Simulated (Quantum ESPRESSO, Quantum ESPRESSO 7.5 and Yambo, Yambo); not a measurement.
## Excitons of InF3 (R-3c): kernels and approximations

Wanted: excitons and ε₂ of InF3 (R-3c), with cost.

Main program and level: Quantum ESPRESSO 7.5 and Yambo 5.3.0; LDA and many-body steps on it, plane waves.

### Step 1. The structure

The structure is trigonal, space group R-3c (No. 167). The conventional cell has a = 5.204 Å, b = 5.204 Å, c = 14.723 Å, α = 90.00°, β = 90.00°, γ = 120.00°. Nearest to In lie 6 F at 2.08 Å. F has 2 In at 2.08 Å nearest. Farther neighbours and most contacts between anions are not listed.

The cell and positions are those that the Materials Project relaxed with its own functionals (PBE, PBE+U or r2SCAN), kept fixed.

### Step 2. Empty states on the mesh, 4×4×4 mesh, 120 bands

This step: Quantum ESPRESSO 7.5; DFT, LDA, plane waves, norm-conserving pseudopotentials.

The sums over transitions need many empty states on a uniform mesh; this step solves for them.

pw.in

```
&control
  calculation = 'nscf'
  prefix = 'x'
  outdir = 'o'
  pseudo_dir = 'pseudo'
/
&system
  ibrav = 0
  nat = 8
  ntyp = 2
  ecutwfc = 80.0
  nbnd = 120
  force_symmorphic = .true.
/
&electrons
  conv_thr = 1e-9
  electron_maxstep = 80
  diago_full_acc = .true.
  diago_thr_init = 5e-6
/
ATOMIC_SPECIES
  In 114.82 In.upf
  F 18.998 F.upf
CELL_PARAMETERS angstrom
  2.6021411829 1.5023469124 4.9075061345
  -2.6021411829 1.5023469124 4.9075061345
  0.0000000000 -3.0046938249 4.9075061345
ATOMIC_POSITIONS crystal
  In 0.5000000000 0.5000000000 0.5000000000
  In 0.0000000000 0.0000000000 0.0000000000
  F 0.3957092200 0.7500000000 0.1042907800
  F 0.7500000000 0.1042907800 0.3957092200
  F 0.8957092200 0.6042907800 0.2500000000
  F 0.2500000000 0.8957092200 0.6042907800
  F 0.6042907800 0.2500000000 0.8957092200
  F 0.1042907800 0.3957092200 0.7500000000
K_POINTS automatic
  4 4 4 0 0 0
```

The run is started by

```sh
> OMP_NUM_THREADS=1 mpirun -n 8 pw.x -nk 4 -in pw.in > pw.out
```

The program printed:

```text
Program PWSCF v.7.5 starts

     This program is part of the open-source Quantum ESPRESSO suite
     for quantum simulation of materials; please cite
         "P. Giannozzi et al., J. Phys.:Condens. Matter 21 395502 (2009);
         "P. Giannozzi et al., J. Phys.:Condens. Matter 29 465901 (2017);
         "P. Giannozzi et al., J. Chem. Phys. 152 154105 (2020);
     in publications or presentations arising from this work. More details at

     Atomic positions and unit cell read from directory:
     o/x.save/

     Message from routine setup:
[...]
-108.5499-108.5499 -67.1691 -67.1691 -67.1691 -67.1691 -67.1509 -67.1509
[...]
[... 3 further rows ...]
    42.0317  42.0317  43.6696  43.6696  43.8735  43.8735  44.9468  44.9468
    45.5925  45.5925  46.2265  46.2265  46.6737  46.6737  47.6129  47.6129

          k =-0.2764-0.1596 0.1954 (  9370 PWs)   bands (ev):

     [... further k-points ...]

     highest occupied, lowest unoccupied level (ev):     2.3935    6.4029

     XML data file, pseudopotentials, collected wavefunctions

=------------------------------------------------------------------------------=
   JOB DONE.
=------------------------------------------------------------------------------=
```

The job ended after 21 s (8 MPI ranks of Arm Neoverse V2, shared host; peak memory 0.87 GiB).

This step gave:

- gap: 4.009 eV
- k of the valence top: 0, -0.5, -0.5
- k of the conduction bottom: 0, 0, 0
- least direct gap: 4.042 eV
- k points computed: 14
- lowest point of the top converged band, above the valence top: 45.07 eV

On this mesh the gap is 4.009 eV.

The density comes from a self-consistent run that is not shown.

### Step 3. Conversion and set-up

This step: Yambo 5.3.0; conversion and set-up on LDA, plane waves, norm-conserving pseudopotentials.

The states are converted to the many-body program's format and the q mesh is built.

The run is started by

```sh
> (cd o/x.save; p2y > p2y.log; mv SAVE ../..); yambo > setup.log
```

The program printed:

```text
 Yambo, version 5.3.0

 [02] CORE Variables Setup
 =========================

  [02.01] Unit cells
  ==================

  Cell kind             :  Unknown
  Atoms in the cell     :  In  F
  number of In atoms    :  2
  number of F  atoms    :   6

  List of atomic masses
  Mass of In    :  114.8200
  Mass of F     :  18.99800

  List of atomic coordinates    : [cc]
  In1       :   0.0000     -0.94486E-10   13.911      order 1
  In2       :  0.000000  0.000000  0.000000  order 2
  F1       :  -1.74217   2.66053  11.59230  order 3
[...]
Q [ 1]         [rlu]:  0.000000  0.000000  0.000000
 Q [ 2]         [rlu]: -0.34882E-16 -0.34882E-16  0.25000
 Q [ 3]         [rlu]:  0.49282E-16  0.49282E-16 -0.50000
[...]
Q [ 8]         [rlu]:  0.250000  0.250000  0.250000
 Q [ 9]         [rlu]:  0.250000  0.250000  0.500000
 Q [10]         [rlu]:  0.250000  0.250000 -0.250000
 Q [11]         [rlu]:  0.250000  0.500000  0.500000
 Q [12]         [rlu]:  0.250000  0.500000  0.750000
 Q [13]         [rlu]: -0.500000 -0.500000 -0.500000
 Q [14]         [rlu]: -0.25000     -0.16429E-15 -0.50000

  [03.01] X indexes
  =================

   [03.01.01] Sigma indexes
   ========================

 [06] Game Over & Game summary
```

### Step 4. Screening and self-energy, 4×4×4 mesh, 120 bands, screening to 88.4 eV

G0W0 replaces the xc potential by the self-energy, built once from these orbitals. Only a window of levels is corrected, while the sums run over the empty bands that the input names.

This step: G0W0 on LDA, plane waves, norm-conserving pseudopotentials.

gw1.in

```
HF_and_locXC
gw0
dyson
ppa
em1d
rim_cut
RandQpts= 1000000
RandGvec= 1 RL
EXXRLvcs= 80 Ry
VXCRLvcs= 320 Ry
Chimod= "HARTREE"
% BndsRnXp
 1 | 120 |
%
NGsBlkXp= 6.5 Ry
% LongDrXp
 1 | 1 | 1 |
%
% GbndRnge
 1 | 120 |
%
DysSolver= "n"
ExtendOut
PPAPntXp= 27.21138 eV
% QPkrange
 7 | 7 | 41 | 44 |
 1 | 1 | 41 | 44 |
%
```

The run is started by

```sh
> OMP_NUM_THREADS=2 mpirun -n 4 yambo -F gw1.in -J gw1 -C gw1 > gw1.log
```

The program printed:

```text
 Yambo, version 5.3.0

 [02] CORE Variables Setup
 =========================

  [... cell, symmetries and grids as in the set-up ...]

  [02.05] Energies & Occupations
  ==============================

  [X] === General ===
  [X] Electronic Temperature                        :  0.000000  0.000000 [eV K]
  [X] Bosonic    Temperature                        :  0.000000  0.000000 [eV K]
  [X] Finite Temperature mode                       : no
  [X] El. density                                   :  0.72974E+24 [cm-3]
[...]
Sx RL components                                 :   9339

   QP @ state[ 1 ] K range                          :  1  1
   QP @ state[ 1 ] b range                          :   41   44
   QP @ state[ 2 ] K range                          :   7   7
   QP @ state[ 2 ] b range                          :   41   44
   GF energies kind                                 : Slater exchange(X)+Perdew & Wang(C)
   GF WF`s kind                                     : Slater exchange(X)+Perdew & Wang(C)
   Xs energies kind                                 : Slater exchange(X)+Perdew & Wang(C)
   Xs WF`s kind                                     : Slater exchange(X)+Perdew & Wang(C)

 [11] Game Over & Game summary
```

This step gave:

- G0W0 gap on the points computed: 7.872 eV
- starting gap on the mesh: 4.009 eV
- k of the valence top: 0, -0.5, -0.5
- k of the conduction bottom: 0, 0, 0
- least direct G0W0 gap on the computed points: 7.923 eV

The gap on the mesh goes from 4.01 eV to 7.87 eV, a correction of +3.86 eV.

The gap opens by 3.863 eV; the next steps shift the empty bands rigidly by 3.881 eV, the correction at the start's least direct gap.

### Step 5. Excitons

Light makes an electron and a hole together. The Bethe-Salpeter equation adds their screened attraction and their exchange, in a window of bands around the gap.

This step: Bethe-Salpeter equation on LDA with a scissors shift, plane waves, norm-conserving pseudopotentials.

bse3.in

```
optics
bss
bse
em1s
dipoles
rim_cut
RandQpts= 1000000
RandGvec= 1 RL
Chimod= "HARTREE"
BSKmod= "SEX"
BSEmod= "resonant"
BSSmod= "d"
BSENGexx= 30 Ry
BSENGBlk= 6 Ry
% BSEQptR
 1 | 1 |
%
% BSEBands
 25 | 44 |
%
% BEnRange
 0 | 13 | eV
%
% BDmRange
 0.1 | 0.1 | eV
%
BEnSteps= 131
% BLongDir
 1 | 0 | 0 |
%
% BndsRnXs
 1 | 78 |
%
NGsBlkXs= 6 Ry
% LongDrXs
 1 | 1 | 1 |
%
% KfnQP_E
 3.881 | 1.0 | 1.0 |
%
WRbsWF
```

The run is started by

```sh
> OMP_NUM_THREADS=2 mpirun -n 4 yambo -F bse3.in -J bse3 -C bse3 > bse3.log
```

The program printed:

```text
 Yambo, version 5.3.0

 [02] CORE Variables Setup
 =========================

  [... cell, symmetries and grids as in the set-up ...]

  [02.05] Energies & Occupations
  ==============================

  [X] === General ===
  [X] Electronic Temperature                        :  0.000000  0.000000 [eV K]
  [X] Bosonic    Temperature                        :  0.000000  0.000000 [eV K]
  [X] Finite Temperature mode                       : no
  [X] El. density                                   :  0.72974E+24 [cm-3]
  [X] Fermi Level                                   :  2.393526 [eV]

  [X] === Gaps and Widths ===
  [X] Conduction Band Min                           :  4.009337 [eV]
  [X] Valence Band Max                              :  0.000000 [eV]
  [X] Filled Bands                                  :   42
  [X] Empty Bands                                   :   43  120
  [X] Direct Gap                                    :  4.041771 [eV]
  [X] Direct Gap localized at k                     :  1
  [X] Indirect Gap                                  :  4.009337 [eV]
  [X] Indirect Gap between kpts                     :   7   1
  [X] Last valence band width                       :  0.129179 [eV]
  [X] 1st conduction band width                     :  3.087633 [eV]

 [03] Transferred momenta grid and indexing
 ==========================================

 [BZ sampling] Q-grid is User defined and/or read from the database

 IBZ Q-points                                      :  14
 BZ  Q-points                                      :   64

 K/Q-points units:
 rlu = crystal or reduced units; cc = cartesian coordinates; iku = interal k-units

 Q [ 1]         [rlu]:  0.000000  0.000000  0.000000
 Q [ 2]         [rlu]: -0.34882E-16 -0.34882E-16  0.25000
 Q [ 3]         [rlu]:  0.49282E-16  0.49282E-16 -0.50000
 Q [ 4]         [rlu]:  0.18461E-16  0.25000      0.25000
 Q [ 5]         [rlu]:  0.15108E-15  0.25000      0.50000
 Q [ 6]         [rlu]:  0.74563E-16  0.25000     -0.25000
 Q [ 7]         [rlu]: -0.36922E-16 -0.50000     -0.50000
 Q [ 8]         [rlu]:  0.250000  0.250000  0.250000
 Q [ 9]         [rlu]:  0.250000  0.250000  0.500000
 Q [10]         [rlu]:  0.250000  0.250000 -0.250000
 Q [11]         [rlu]:  0.250000  0.500000  0.500000
 Q [12]         [rlu]:  0.250000  0.500000  0.750000
 Q [13]         [rlu]: -0.500000 -0.500000 -0.500000
 Q [14]         [rlu]: -0.25000     -0.16429E-15 -0.50000

  [03.01] X + BSE indexes
  =======================

   [03.01.01] Sigma indexes
   ========================

 [04] Coloumb potential Random Integration (RIM)
 ===============================================

  [04.01] RIM initialization
  ==========================

  * Diagonal components only detected *

  8 x (sBL volume)        :  0.039915 [a.u.]
  sBZ random points       :  1000000
  Points outside the sBZ  :   7988742
  RL volume               :  0.319323 [a.u.]
  Integrated volume       :  0.319773 [a.u.]

  [04.02] RIM integrals
  =====================

  Gamma point sphere radius             :  0.061991 [a.u.]
  Points outside the sphere             :   799652
  [Int_sBZ(q=0) 1/q^2]*(Vol_sBZ)^(-1/3) =:  7.753065
                                 should be <:  7.795600

  Summary of Coulomb integrals for non-metallic bands |Q|[au] RIM/Bare

  Q [1] 0.100000E-4 0.994544 * Q [8] 0.169379 1.028176
  Q [2] 0.192878 1.076558 * Q [4] 0.216252 1.066047
  Q [9] 0.291577 1.024101 * Q [6] 0.319441 1.030907
  Q [11] 0.337204 1.016845 * Q [13] 0.338758 1.010690
  Q [5] 0.361568 1.021448 * Q [14] 0.361568 1.021767
  Q [10] 0.373154 1.022739 * Q [3] 0.385755 1.020169
  Q [7] 0.432504 1.015207 * Q [12] 0.465617 1.010633

 [WARNING] [Xs] User bands 1-78 break level degeneracy

 [05] External/Internal QP corrections
 =====================================

 [QP_apply] Action to be applied: USER defined scissor

  [05.01]  QP corrections report
  ==============================

  [K+QP] === General ===
  [K+QP] Electronic Temperature                     :  0.000000  0.000000 [eV K]
[...]
[K+QP] Empty Bands                                :   43  120
  [K+QP] Direct Gap                                 :  7.922771 [eV]
  [K+QP] Direct Gap localized at k                  :  1
  [K+QP] Indirect Gap                               :  7.890337 [eV]
  [K+QP] Indirect Gap between kpts                  :   7   1
  [K+QP] Last valence band width                    :  0.129179 [eV]
  [K+QP] 1st conduction band width                  :  3.087633 [eV]

  [coarse-grid] Minimum Bare Gap        [ev]:  4.009337
  [coarse-grid] Minimum Gap Correction  [ev]:  3.881000

  Eqp @ K [ 1]
  -110.9434 -110.9434  -69.5628  -69.5628  -69.5623  -69.5623  -69.5448  -69.5441
  -19.92713 -19.46219 -19.46219 -19.33449 -19.23257 -19.23257 -10.94910 -10.94910
  -10.46898 -10.46898 -10.44445 -10.29946 -10.29359 -10.29359  -9.73899  -9.73899
  -5.186713 -3.125527 -3.125527 -2.780683 -1.390992 -1.266017 -1.255612 -1.125158
  -1.125158 -0.600385 -0.600385 -0.297282 -0.228340 -0.228340 -0.177033 -0.177033
   -0.03243  -0.03243   7.89034  13.29782  14.30574  15.40343  15.40343  16.39063
[...]
Eqp @ K [ 2]
[...]
Eqp @ K [ 3]
[...]
Eqp @ K [ 4]
[...]
Eqp @ K [ 5]
[...]
Eqp @ K [ 6]
[...]
Eqp @ K [ 7]
[...]
Eqp @ K [ 8]
[...]
Eqp @ K [ 9]
[...]
31.67045  31.83994  32.17311  33.01319  33.05448  34.07311  34.09430  34.26578
     [... 49 further rows ...]
   31.31512  31.71696  32.53150  32.65257  33.32735  34.07711  34.16748  34.84757
   35.07169  35.57535  35.82137  36.07846  36.34216  36.66649  37.13217  37.67671

 [06] Dipoles
 ============

  [06.01] Setup: observables and procedures
  =========================================

  [WARNING] [x,Vnl] slows the Dipoles computation. To neglect it rename the ns.kb_pp file

  [WARNING] [r,Vnl^pseudo] included in position and velocity dipoles.

  [WARNING] In case H contains other non local terms, these are neglected

 [07] Static Dielectric Matrix
 =============================

 [WR./bse3//ndb.em1s]------------------------------------------------------------
  Brillouin Zone Q/K grids (IBZ/BZ)                :   14   64   14   64
  RL vectors                                       :  11327 [WF]
  Coulomb cutoff potential                         : none
  Electronic Temperature                           :  0.000000 [K]
  Bosonic    Temperature                           :  0.000000 [K]
  Static diel. fun.  energies                      : Slater exchange(X)+Perdew & Wang(C)
  wavefunctions                                    : Slater exchange(X)+Perdew & Wang(C)
  Global Gauge                                     : length
  X matrix size                                    :  205
  X band range                                     :    1   78
  X e/h energy range                               : -1.000000 -1.000000 [eV]
  X Time ordering                                  : T
  X Hxc Kernel                                     : HARTREE
  X Drude frequency                                :  0.000000  0.000000
  X poles                                          :  100.0000 [o/o]
  RL vectors in the sum                            :  11327
  [r,Vnl] included                                 : yes
  Field direction                                  :  0.577350E-5  0.577350E-5  0.577350E-5
  BZ energy Double Grid                            : no
  BZ energy DbGd points                            : 0
  BZ Q point size factor                           : -1.000000
  X Optical Averaged directions                    : none

 [08] Bethe Salpeter Equation driver
 ===================================

  [08.01] Bethe Salpeter Equation @q1
  ===================================

   [08.01.01] Transition pre-analysis @q1
   ======================================

   [08.01.02] Transition Groups build-up @q1
   =========================================

   [BSK] Transition groups (total):  28
   [BSK] Size (resonant):  2304
   [BSK]         (total):  2304
   [BSK] N. of matrices :  1

   [08.01.03] Loading Dipoles @q1
   ==============================

   [08.01.04] Independent Particles properties @q1
   ===============================================

   ==========================================================

   [BSE] Exchange components :  2201
   [BSE] Correlation components :   205   785

    [08.01.05.01] Screened interaction header I/O
    =============================================

    [08.01.05.02] Main kernel loop
    ==============================

    [08.01.05.03] Wave-Function Phases
    ==================================

    [BSE] WF phases found       :  82.14286 [o/o]

   [08.01.06] BSE solver(s) @q1
   ============================

   [08.01.07] Diago Solver @q1
   ===========================

 [11] Game Over & Game summary
```

Numbers from this step:

```
transitions in the window                                      : 2304
direct gap of the transition levels                            : 7.923 eV
lowest state                                                   : 6.897 eV
first strong exciton (over a fiftieth of the strongest listed) : 6.993 eV
binding of the lowest state below the direct gap               : 1.026 eV
Coulomb term of one mesh cell                                  : 0.9152 eV
```

The binding is 1.1 times the screened Coulomb term of one mesh cell (0.92 eV), so it is not shown settled.

The lowest state lies at 6.897 eV, 1.026 eV under the direct gap.

Lines within 3 meV are set at the lowest of them, and the highest group, which the list may cut short, is left out. Exciton lines, with heights relative to the strongest:

```csv
position (eV),lines merged,"strength, relative"
6.897,2,0.0
6.994,2,85
7.057,2,0.1
7.109,1,0.0
7.387,2,100
7.490,2,0.0
7.638,2,90
7.692,2,0.1
7.718,1,0.0
7.737,1,0.0
7.743,1,0.0
7.792,1,0.0
7.797,2,0.0
```

The ε₂ has structure finer than the step of the table below, so its rows give means over 0.5 eV, whole bins alone (the curve runs from 0 to 13 eV). Peaks (eV: height): BSE 7.00: 2.02, 7.40: 2.55, 7.60: 2.21, 8.70: 1.88, 9.40: 2.64, 9.80: 2.05; no electron-hole interaction 9.30: 1.18, 9.90: 1.33, 10.40: 1.75, 11.50: 1.93.

Field along x; broadening 0.1 eV; transition window only. Limits: finite bands, cutoff and mesh; no spin-orbit coupling; exciton not shown settled in the k mesh. ε₂ against photon energy; means over each step:

```csv
photon energy (eV),BSE,no electron-hole interaction
0.5,0.00298,0.00182
1.0,0.00339,0.00202
1.5,0.00391,0.00224
2.0,0.00455,0.00251
2.5,0.00539,0.00283
3.0,0.00648,0.00322
3.5,0.00797,0.00370
4.0,0.0101,0.00431
4.5,0.0133,0.00508
5.0,0.0185,0.00610
5.5,0.0282,0.00750
6.0,0.0514,0.00953
6.5,0.165,0.0127
7.0,1.17,0.0184
7.5,1.90,0.0335
8.0,0.843,0.147
8.5,1.29,0.308
9.0,1.25,0.911
9.5,1.88,0.773
10.0,1.17,1.08
10.5,0.721,1.35
11.0,0.420,1.08
11.5,0.381,1.67
12.0,0.216,1.30
12.5,0.158,1.20
```

(Part 1 of 3 ends here.)

[Paths, hosts, dates, memory and timing lines, banners, echoed tables and standing remarks are left out of the program output.]

[Logs are printed without paths, hosts, clocks, repeated set-up lines and the standing remarks that a program may print on its own settings, such as how far it seeks lower states.]

[Runs of the session that timed out or met a known fault of the program may be left out.]

[Hosts, paths, dates, database ids (printed as entryN), source tags and the programs' standing remarks are cut or masked in the printed files.]
